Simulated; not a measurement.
# TiSi (model cell, started as layered BN type): following an unstable mode, part 2 of 2

Wanted: the energy along a soft mode of TiSi (model cell, started as layered BN type) and the structure at the end.

DFT PBEsol, scalar-relativistic, plane waves, PAW.

So far, highest frequency on the path or at a solved wavevector (cm⁻¹): step 2 (response at finite wavevector) 448. Also lowest frequency on the path (cm⁻¹): step 2 -21.6.

The structure was built from a prototype and need not be the compound's stable phase.

### Step 4. The mode frozen in, largest atomic shift 0.22 Å

The atoms are moved along the unstable eigenvector, the largest shift by 0.22 Å, with the cell fixed.

input.yaml

```yaml
crystal:
  lattice:
    - [-4.3456968558, 0.0, 0.0]
    - [0.0, 0.0, -4.9033771216]
    - [-2.1728484279, -11.2904516227, 0.0]
  atoms:
    - { symbol: Ti, position: [0.7546863674, 0.75, 0.4444444444] }
    - { symbol: Ti, position: [0.4929195763, 0.75, 0.1111111111] }
    - { symbol: Ti, position: [0.085726552, 0.75, 0.7777777778] }
    - { symbol: Ti, position: [0.1968376662, 0.25, 0.5555555556] }
    - { symbol: Ti, position: [0.9373639376, 0.25, 0.2222222222] }
    - { symbol: Ti, position: [0.532464142, 0.25, 0.8888888889] }
    - { symbol: Si, position: [0.1992093674, 0.75, 0.5555555556] }
    - { symbol: Si, position: [0.939513681, 0.75, 0.2222222222] }
    - { symbol: Si, position: [0.5279427834, 0.75, 0.8888888889] }
    - { symbol: Si, position: [0.7501650088, 0.25, 0.4444444444] }
    - { symbol: Si, position: [0.4950690699, 0.25, 0.1111111111] }
    - { symbol: Si, position: [0.0880982529, 0.25, 0.7777777778] }
kpoints:
  mp_grid: { grid: [8, 8, 8] }
hamiltonian:
  xc: pbesol
scf:
  occupations: { method: methfessel_paxton, width: 0.2 }
output:
  forces: true
  stress: true
  eigenvalues: true
```

Launch:

```
> dft run input.yaml --threads 4 --pin off --max-ram 7168MiB --backend cpu --events-out ev --progress --plain --runs-dir out
```

Numbers of over 12 decimals in the logs are rounded to 6 here.

Log:

```text
[...]
Crystal: 12 atoms, lattice volume = 240.584 Å³
Basis set: ecut = 420 eV, 4695 PW (Γ), exchange–correlation on 60×72×160 points (8 copies of the dense FFT grid, shifted against one another)
Bands: 60, of which v1, the nominal top of the filled ones, is band 48 counted from 1 (47 counted from 0)
Symmetry: 4 space group operations
[...]
k-point 0: bands = [... 44 lower, 7.2775, 7.7518, 7.7648, 7.8252, 7.8370, 8.1177, 8.1536, 8.7303, ... 8 higher]
  k-point 1: bands = [... 44 lower, 7.4309, 7.6352, 7.7188, 7.8052, 8.0387, 8.1087, 8.1353, 8.7485, ... 8 higher]
  k-point 2: bands = [... 44 lower, 7.4686, 7.5819, 7.6898, 7.8543, 8.0815, 8.0850, 8.2444, 8.7219, ... 8 higher]
  k-point 104: bands = [... 44 lower, 7.0232, 7.0232, 7.1918, 7.1918, 8.6427, 8.6427, 8.7777, 8.7777, ... 8 higher]
[key lines of the parts left out:]
SCF converged after 8 iterations
Free energy (F): -18573.081611 eV
Fermi energy:    7.918056 eV
P = ⅓ Tr σ = -0.3105 GPa (-3.105 kbar)
```

It took 29 s on 4 threads of Arm Neoverse V2, shared host; peak memory 1.3 GiB; 1.9 min of CPU time.

This step gave:

| Quantity | Value |
| --- | --- |
| pressure | -0.3105 GPa |
| energy from the undistorted cell | -0.412 meV/atom |

The energy, extrapolated to zero smearing, is -0.41 meV/atom against the undistorted cell.

The run ends at a pressure of -0.31 GPa, with forces up to 0.12 eV/Å.

### Step 5. Energy along the mode, all amplitudes (two of the runs are shown above)

An imaginary frequency means negative curvature, so the energy should fall and then rise again as anharmonic terms take over.

Numbers from this step:

```
depth at the lowest point sampled  : 0.412 meV/atom
largest atomic shift at that point : 0.22 Å
```

The energy from the parent by largest atomic shift:

| largest atomic shift (Å) | energy from the parent (meV/atom) |
| --- | --- |
| 0.000 | 0 |
| 0.040 | -0.026 |
| 0.080 | -0.098 |
| 0.140 | -0.258 |
| 0.220 | -0.412 |
| 0.320 | -0.055 |
| 0.450 | 2.41 |
| 0.600 | 9.46 |

Displacement at unit largest shift by atom:

| atom | x (Å) | y (Å) | z (Å) | size |
| --- | --- | --- | --- | --- |
| Ti1 | 0.46 | 0.00 | 0.00 | 0.46 |
| Ti2 | -0.96 | 0.00 | 0.00 | 0.96 |
| Ti3 | 0.50 | 0.00 | 0.00 | 0.50 |
| Ti4 | 0.50 | 0.00 | 0.00 | 0.50 |
| Ti5 | -0.96 | 0.00 | 0.00 | 0.96 |
| Ti6 | 0.46 | 0.00 | 0.00 | 0.46 |
| Si7 | 0.46 | 0.00 | 0.00 | 0.46 |
| Si8 | -1.00 | 0.00 | 0.00 | 1.00 |
| Si9 | 0.55 | 0.00 | 0.00 | 0.55 |
| Si10 | 0.55 | 0.00 | 0.00 | 0.55 |
| Si11 | -1.00 | 0.00 | 0.00 | 1.00 |
| Si12 | 0.46 | 0.00 | 0.00 | 0.46 |

The lowest of the steps tried is at 0.22 Å, 0.412 meV/atom below the parent; the bottom of the well need not coincide with a step.

### Step 6. Relaxation from the frozen mode

Starting from the lowest point found, all atoms and the cell are let go, so that strain and other modes of the same symmetry can join in.

input.yaml, as its differences from that of step 4:

```diff
@@ -28 +28,6 @@
   eigenvalues: true
+relax:
+  adjacent_minimum: "off"
+  f_tol: 0.002
+  max_steps: 120
+  cell: { stress_tol: 0.03 }
```

Log:

```text
[...]
Crystal: 12 atoms, lattice volume = 240.584 Å³
Basis set: ecut = 420 eV, 4695 PW (Γ), exchange–correlation on 60×72×160 points (8 copies of the dense FFT grid, shifted against one another)
Bands: 60, of which v1, the nominal top of the filled ones, is band 48 counted from 1 (47 counted from 0)
Symmetry: 4 space group operations
[...]
k-points: 105 of 512 (time reversal used)
[...]
SCF iter   1: F=—  HF=-18573.116598 eV  |F-HF|=—  |Δ(HF+E_count)|=         —  Δρ=7.30e-3  dr2=1.05e-1  ethr=1.77e-3  ⟨swp⟩=5.0  Hψ=24497  notcnv=0
[...]
SCF iter   8: F=-18573.081611 eV  HF=-18573.081611 eV  |F-HF|=1.48e-8  |Δ(HF+E_count)|=   2.25e-8  S|Δr|=    0.00e0  Δρ=1.78e-6  dr2=2.58e-8  ethr=1.04e-10  ⟨swp⟩=11.3  Hψ=24756  notcnv=0
SCF 1 converged in 8 iterations: F = -18573.081611 eV  dr2 = 2.58e-8
[...]
relax step   1: F+E_penalty+E_count = -18573.08161123 eV  Δ(F+E_penalty+E_count) = +0.000e0 eV  max|allowed force component| = 1.189e-1 eV/Å  Δτ_max = 0.0000 Å  P = -0.310 GPa  Ω = 240.584 Å³  (8 SCF iters, dr2 threshold 1.00e-7 eV, accepted)
Crystal: 12 atoms, lattice volume = 239.454 Å³
Basis set: ecut = 420 eV, 4663 PW (Γ), exchange–correlation on 60×72×160 points (8 copies of the dense FFT grid, shifted against one another)
[...]
SCF iter   6: F=-18573.089008 eV  HF=-18573.089008 eV  |F-HF|=5.19e-7  |Δ(HF+E_count)|=   1.58e-6  S|Δr|=    0.00e0  Δρ=1.20e-5  dr2=1.12e-6  ethr=1.25e-9  ⟨swp⟩=7.8  Hψ=28273  notcnv=0
the search or the solves at the SCF's close seem to have found levels that the self-consistency loop had missed (the run counts 1). By its estimate they hold under 1e-12 electrons; where the run keeps them, the occupations were computed again with them
SCF 2 converged in 6 iterations: F = -18573.089008 eV  dr2 = 1.12e-6
relax step   2: F+E_penalty+E_count = -18573.08900763 eV  Δ(F+E_penalty+E_count) = -7.396e-3 eV  max|allowed force component| = 2.645e-2 eV/Å  Δτ_max = 0.0178 Å  P = +0.009 GPa  Ω = 239.454 Å³  energy of the carried Pulay correction = +1.202e-4 eV  (6 SCF iters, dr2 threshold 1.20e-6 eV, accepted)
Crystal: 12 atoms, lattice volume = 236.721 Å³
Basis set: ecut = 420 eV, 4623 PW (Γ), exchange–correlation on 60×72×160 points (8 copies of the dense FFT grid, shifted against one another)
[...]
SCF iter   9: F=-18573.153393 eV  HF=-18573.153393 eV  |F-HF|=9.26e-9  |Δ(HF+E_count)|=   1.49e-9  S|Δr|=    0.00e0  Δρ=1.02e-6  dr2=1.35e-8  ethr=4.56e-11  ⟨swp⟩=8.5  Hψ=24306  notcnv=0
SCF 3 converged in 9 iterations: F = -18573.153393 eV  dr2 = 1.35e-8
relax step   3: F+E_penalty+E_count = -18573.15339346 eV  Δ(F+E_penalty+E_count) = -6.439e-2 eV  max|allowed force component| = 1.117e-1 eV/Å  Δτ_max = 0.2000 Å  P = -0.040 GPa  Ω = 236.721 Å³  energy of the carried Pulay correction = +4.135e-4 eV  (9 SCF iters, dr2 threshold 4.37e-8 eV, accepted)
[... from here on, the SCF cycles and remarks between the steps are left out ...]
relax step   4: F+E_penalty+E_count = -18573.36188332 eV  Δ(F+E_penalty+E_count) = -2.085e-1 eV  max|allowed force component| = 2.242e-1 eV/Å  Δτ_max = 0.2000 Å  P = -0.339 GPa  Ω = 232.362 Å³  energy of the carried Pulay correction = +8.883e-4 eV  (8 SCF iters, dr2 threshold 1.19e-6 eV, accepted)
relax step   5: F+E_penalty+E_count = -18573.82220390 eV  Δ(F+E_penalty+E_count) = -4.603e-1 eV  max|allowed force component| = 3.286e-1 eV/Å  Δτ_max = 0.1950 Å  P = -1.133 GPa  Ω = 226.875 Å³  energy of the carried Pulay correction = +1.499e-3 eV  (8 SCF iters, dr2 threshold 1.20e-6 eV, accepted)
relax step   6: F+E_penalty+E_count = -18574.59558964 eV  Δ(F+E_penalty+E_count) = -7.734e-1 eV  max|allowed force component| = 6.298e-1 eV/Å  Δτ_max = 0.1947 Å  P = -1.962 GPa  Ω = 219.583 Å³  energy of the carried Pulay correction = +2.332e-3 eV  (8 SCF iters, dr2 threshold 1.20e-6 eV, accepted)
relax step   7: F+E_penalty+E_count = -18575.64086731 eV  Δ(F+E_penalty+E_count) = -1.045e0 eV  max|allowed force component| = 8.556e-1 eV/Å  Δτ_max = 0.2000 Å  P = -1.612 GPa  Ω = 210.269 Å³  energy of the carried Pulay correction = +3.436e-3 eV  (8 SCF iters, dr2 threshold 1.20e-6 eV, accepted)
relax step   8: F+E_penalty+E_count = -18576.43592081 eV  Δ(F+E_penalty+E_count) = -7.951e-1 eV  max|allowed force component| = 5.647e-1 eV/Å  Δτ_max = 0.1913 Å  P = +0.951 GPa  Ω = 199.826 Å³  energy of the carried Pulay correction = +4.730e-3 eV  (8 SCF iters, dr2 threshold 1.20e-6 eV, accepted)
relax step   9: F+E_penalty+E_count = -18576.53211433 eV  Δ(F+E_penalty+E_count) = -9.619e-2 eV  max|allowed force component| = 2.504e-1 eV/Å  Δτ_max = 0.0591 Å  P = +0.400 GPa  Ω = 199.248 Å³  energy of the carried Pulay correction = +4.804e-3 eV  (7 SCF iters, dr2 threshold 1.20e-6 eV, accepted)
relax step  10: F+E_penalty+E_count = -18576.56948940 eV  Δ(F+E_penalty+E_count) = -3.738e-2 eV  max|allowed force component| = 1.192e-1 eV/Å  Δτ_max = 0.0473 Å  P = -0.279 GPa  Ω = 200.997 Å³  energy of the carried Pulay correction = +4.582e-3 eV  (7 SCF iters, dr2 threshold 1.20e-6 eV, accepted)
relax step  11: F+E_penalty+E_count = -18576.57575279 eV  Δ(F+E_penalty+E_count) = -6.263e-3 eV  max|allowed force component| = 3.331e-2 eV/Å  Δτ_max = 0.0181 Å  P = -0.035 GPa  Ω = 201.093 Å³  energy of the carried Pulay correction = +4.570e-3 eV  (6 SCF iters, dr2 threshold 1.20e-6 eV, accepted)
relax step  12: F+E_penalty+E_count = -18576.57619340 eV  Δ(F+E_penalty+E_count) = -4.406e-4 eV  max|allowed force component| = 6.577e-3 eV/Å  Δτ_max = 0.0029 Å  P = +0.011 GPa  Ω = 200.867 Å³  energy of the carried Pulay correction = +4.598e-3 eV  (6 SCF iters, dr2 threshold 6.93e-8 eV, accepted)
relax step  13: F+E_penalty+E_count = -18576.57619754 eV  Δ(F+E_penalty+E_count) = -4.144e-6 eV  max|allowed force component| = 6.355e-4 eV/Å  Δτ_max = 0.0006 Å  P = -0.001 GPa  Ω = 200.890 Å³  energy of the carried Pulay correction = +4.596e-3 eV  (5 SCF iters, dr2 threshold 2.70e-9 eV, accepted)
Basis set: ecut = 420 eV, 3931 PW (Γ), exchange–correlation on 48×72×160 points (8 copies of the dense FFT grid, shifted against one another)
[...]
SCF iter   6: F=-18576.574732 eV  HF=-18576.574732 eV  |F-HF|=1.82e-11  |Δ(HF+E_count)|=  3.64e-12  S|Δr|=    0.00e0  Δρ=7.08e-8  dr2=2.13e-11  ethr=1.00e-12  ⟨swp⟩=4.5  Hψ=19558  notcnv=0
SCF 14 converged in 6 iterations: F = -18576.574732 eV  dr2 = 2.13e-11
relax step  14: F+E_penalty+E_count = -18576.57473162 eV  Δ(F+E_penalty+E_count) = +1.466e-3 eV  max|allowed force component| = 5.937e-4 eV/Å  Δτ_max = 0.0000 Å  P = +0.005 GPa  Ω = 200.890 Å³  stress off target by 2.07e-2 GPa  SCF on the basis re-selected at this cell (its energy is not comparable with the rows above)  (6 SCF iters)
basis re-selected at this cell: Δ(F+E_penalty+E_count) = +1.466e-3 eV, ΔP = +0.006 GPa vs the last step (what re-selecting the basis moved, of the pressure what is left beyond the Pulay correction that the steps carried, after the strain that the cell walked since its last selection, with what the two solves' SCF thresholds leave and, on support functions, any second-order correction that the steps lacked; it is no measure of the basis error at this ecutwfc). The dense FFT grid was sized anew with the basis: this SCF ran on 24×36×80 points, the steps before it on 30×36×80, so part of this shift can come from that change (see relax.cell in the input reference). [rest of the remark cut]
SCF converged after 6 iterations
[...]
Free energy (F): -18576.574732 eV
[...]
Internal energy: -18576.580936 eV  (E = F + TS)
E sigma→0 (E₀):  -18576.576283 eV
Entropy (-TS):   0.006204 eV (0.517 meV/atom)
Fermi energy:    10.757705 eV
[...]
--- Forces (eV/Å), atoms counted from 1 ---
  atom   1  Ti     0.00023557    -0.00010840     0.00000000
  atom   2  Ti    -0.00006997     0.00014654    -0.00000000
  atom   3  Ti    -0.00013266     0.00059365     0.00000000
  atom   4  Ti    -0.00013266    -0.00059365     0.00000000
  atom   5  Ti    -0.00006997    -0.00014654     0.00000000
  atom   6  Ti     0.00023557     0.00010840    -0.00000000
  atom   7  Si    -0.00003751     0.00048031     0.00000000
  atom   8  Si     0.00001212     0.00034314    -0.00000000
  atom   9  Si    -0.00000751     0.00010810     0.00000000
  atom  10  Si    -0.00000751    -0.00010810     0.00000000
  atom  11  Si     0.00001212    -0.00034314     0.00000000
  atom  12  Si    -0.00003751    -0.00048031    -0.00000000
  max |Σ_I F_I| component: 6.58e-8 eV/Å
--- Stress (GPa, compression-positive) ---
       -0.014121      -0.000000      -0.000000
       -0.000000       0.020669       0.000000
       -0.000000       0.000000       0.008297
  P = ⅓ Tr σ = 0.0049 GPa (0.049 kbar)
--- Band table (eV; the first three rows and the last of 105) ---
  k-point 0: bands = [... 44 lower, 10.5677, 10.5765, 10.8846, 11.0089, 11.0239, 11.1110, 11.2791, 11.3216, ... 8 higher]
  k-point 1: bands = [... 44 lower, 10.5322, 10.5470, 10.8566, 10.9417, 11.0547, 11.1062, 11.2984, 11.3666, ... 8 higher]
  k-point 2: bands = [... 44 lower, 10.4600, 10.4814, 10.7169, 10.8940, 11.0958, 11.1176, 11.3186, 11.3987, ... 8 higher]
  k-point 104: bands = [... 44 lower, 9.1133, 9.1133, 9.3834, 9.3834, 11.2841, 11.2841, 12.3879, 12.3879, ... 8 higher]
--- Relaxed structure (13 steps of the walk, 13 accepted, 1 SCFs on fresh bases) ---
  F+E_penalty+E_count = -18576.57473162 eV   max|allowed force component| = 5.937e-4 eV/Å   (the final SCF, on the basis selected at the relaxed cell)
  cell:  # Å, volume = 200.8897 Å³
    - [-3.432487, 0, 0]
    - [0, -1.536875903775787e-17, -4.993672]
    - [-1.716244, -11.720032, -3.538790227909658e-17]
  atoms:
    - { symbol: Ti, position: [0.633204, 0.75, 0.400279] }
    - { symbol: Ti, position: [0.788991, 0.75, 0.088681] }
    - { symbol: Ti, position: [-0.056401, 0.75, 0.779444] }
    - { symbol: Ti, position: [0.056377, 0.25, 0.553889] }
    - { symbol: Ti, position: [1.211005, 0.25, 0.244652] }
    - { symbol: Ti, position: [0.366816, 0.25, 0.933054] }
    - { symbol: Si, position: [0.049886, 0.75, 0.566903] }
    - { symbol: Si, position: [1.210418, 0.75, 0.245839] }
    - { symbol: Si, position: [0.367302, 0.75, 0.932051] }
    - { symbol: Si, position: [0.632686, 0.25, 0.401283] }
    - { symbol: Si, position: [0.789590, 0.25, 0.087494] }
    - { symbol: Si, position: [-0.049877, 0.25, 0.766430] }
```

Elapsed: 8.6 min, on 4 threads; peak memory 1.5 GiB; 34 min of CPU time.

The steps of the relaxation:

| step | energy less that of the first step (eV) | largest force component (eV/Å) | pressure (GPa) | volume (Å³) |
| --- | --- | --- | --- | --- |
| 1 | 0.0000 | 0.1189 | -0.31 | 240.58 |
| 2 | -0.0074 | 0.0265 | 0.01 | 239.45 |
| 3 | -0.0718 | 0.1117 | -0.04 | 236.72 |
| 4 | -0.2803 | 0.2242 | -0.34 | 232.36 |
| 5 | -0.7406 | 0.3286 | -1.13 | 226.87 |
| 6 | -1.5140 | 0.6298 | -1.96 | 219.58 |
| 7 | -2.5593 | 0.8556 | -1.61 | 210.27 |
| 8 | -3.3543 | 0.5647 | 0.95 | 199.83 |
| 9 | -3.4505 | 0.2504 | 0.40 | 199.25 |
| 10 | -3.4879 | 0.1192 | -0.28 | 201.00 |
| 11 | -3.4941 | 0.0333 | -0.04 | 201.09 |
| 12 | -3.4946 | 0.0066 | 0.01 | 200.87 |
| 13 | -3.4946 | 0.0006 | 0.00 | 200.89 |
| 14* | -3.4931 | 0.0006 | 0.00 | 200.89 |

Relaxation steps marked * repeat the geometry before them on a plane-wave basis chosen anew for their cell, so energy and pressure can jump there.

The run keeps the 4 symmetry operations that it works with, so distortions that break them were not tested.

```
     cell as run  before   after   change
           a (Å)   4.346   3.432  -21.0 %
           b (Å)   4.903   4.994   +1.8 %
           c (Å)  11.498  11.845   +3.0 %
           β (°)   79.11   81.67   +3.2 %
volume (Å³/atom)   20.05   16.74  -16.5 %
```

The atoms that moved most (Å, as changes of fractional coordinates times the final cell):

```
atom      dx      dy     dz  length
 Ti5  -0.978  -0.263  0.000   1.012
 Ti2  -0.978   0.263  0.000   1.012
Si11  -0.970   0.277  0.000   1.009
 Si8  -0.970  -0.277  0.000   1.009
 Ti1   0.493   0.518  0.000   0.715
 Ti6   0.493  -0.518  0.000   0.715
Si10   0.477   0.506  0.000   0.696
 Si9   0.477  -0.506  0.000   0.696
```

Final coordinates:

```xyz
12
Lattice="-3.4325 0.0000 0.0000 0.0000 0.0000 -4.9937 -1.7162 -11.7200 0.0000" Properties=species:S:1:pos:R:3 pbc="T T T"
Ti   -2.8604   -4.6913   -3.7453
Ti   -2.8604   -1.0393   -3.7453
Ti   -1.1441   -9.1351   -3.7453
Ti   -1.1441   -6.4916   -1.2484
Ti   -4.5766   -2.8673   -1.2484
Ti   -2.8604  -10.9354   -1.2484
Si   -1.1442   -6.6441   -3.7453
Si   -4.5767   -2.8812   -3.7453
Si   -2.8604  -10.9237   -3.7453
Si   -2.8604   -4.7030   -1.2484
Si   -2.8604   -1.0254   -1.2484
Si   -1.1442   -8.9826   -1.2484
```

Numbers from this step:

| Property | Result |
| --- | --- |
| pressure | 0.004948 GPa |
| volume per atom | 16.74 Å³ |

The distorted start has space group Ama2; the relaxation ends in Cmcm.

### Step 7. The phases reached

The phases reached along the modes that were followed are set side by side.

Energies are those of the first relaxation, on the mesh of the frozen mode; space group, volume and gap are those of the last relaxation. Phases, by row:

| mode frozen in | space group | energy from parent (meV/atom) | volume (Å³/atom) | gap on mesh (eV) | lowest zone-centre optical mode (cm⁻¹) | largest shift (Å) |
| --- | --- | --- | --- | --- | --- | --- |
| parent | P6_3/mmc | 0 | 20.05 | 0 | – | – |
| q = (0, 0.333, 0), 22i cm⁻¹ | Cmcm | -291.4 | 16.74 | 0 | – | 1.177 |

### Step 8. Summary of results

| Item | Value |
| --- | --- |
| unstable mode of the parent | q = (0, 0.333, 0), 22i cm⁻¹ |
| depth at the lowest point sampled | 0.412 meV/atom |
| largest atomic shift at that point | 0.22 Å |
| space group reached (within 0.01 Å) | Cmcm |
| energy gained over the parent (first relaxation, on the mesh of the frozen mode) | 291 meV/atom |
| volume per atom, phase reached | 16.7 Å³ |

In words: Along this mode the structure falls into Cmcm, 291 meV/atom below the parent. At the parent's cell the well is 0.412 meV/atom deep on the steps tried, with its lowest point at a shift of 0.22 Å. Relaxing atoms and cell changes the gain by +290.95 meV/atom against the lowest step (energies at zero smearing). Most of the total comes from this relaxation. The modes of the phase reached were not computed on this path. How so shallow a well moves with the k mesh was not tested. Each path keeps the symmetry of its pattern, so a lower phase may lie along a pattern not tried. With no gap, or one that is small against the smearing, the frequencies hang on the k mesh and the smearing, most of all near Kohn anomalies. The volume moved by more than a tenth on the k mesh of the start, so the energy gain is rough. A phonon run warned that its eigensolver left some bands unconverged in a pass. The starting cell was built on a prototype and not taken from a measurement, so the phase need not exist.

[Logs are printed without paths, hosts, clocks, repeated set-up lines and the standing remarks that a program may print on its own settings, such as how far it seeks lower states.]

[Hosts, paths, dates, database ids (printed as entryN), source tags and the programs' standing remarks are cut or masked in the printed files.]
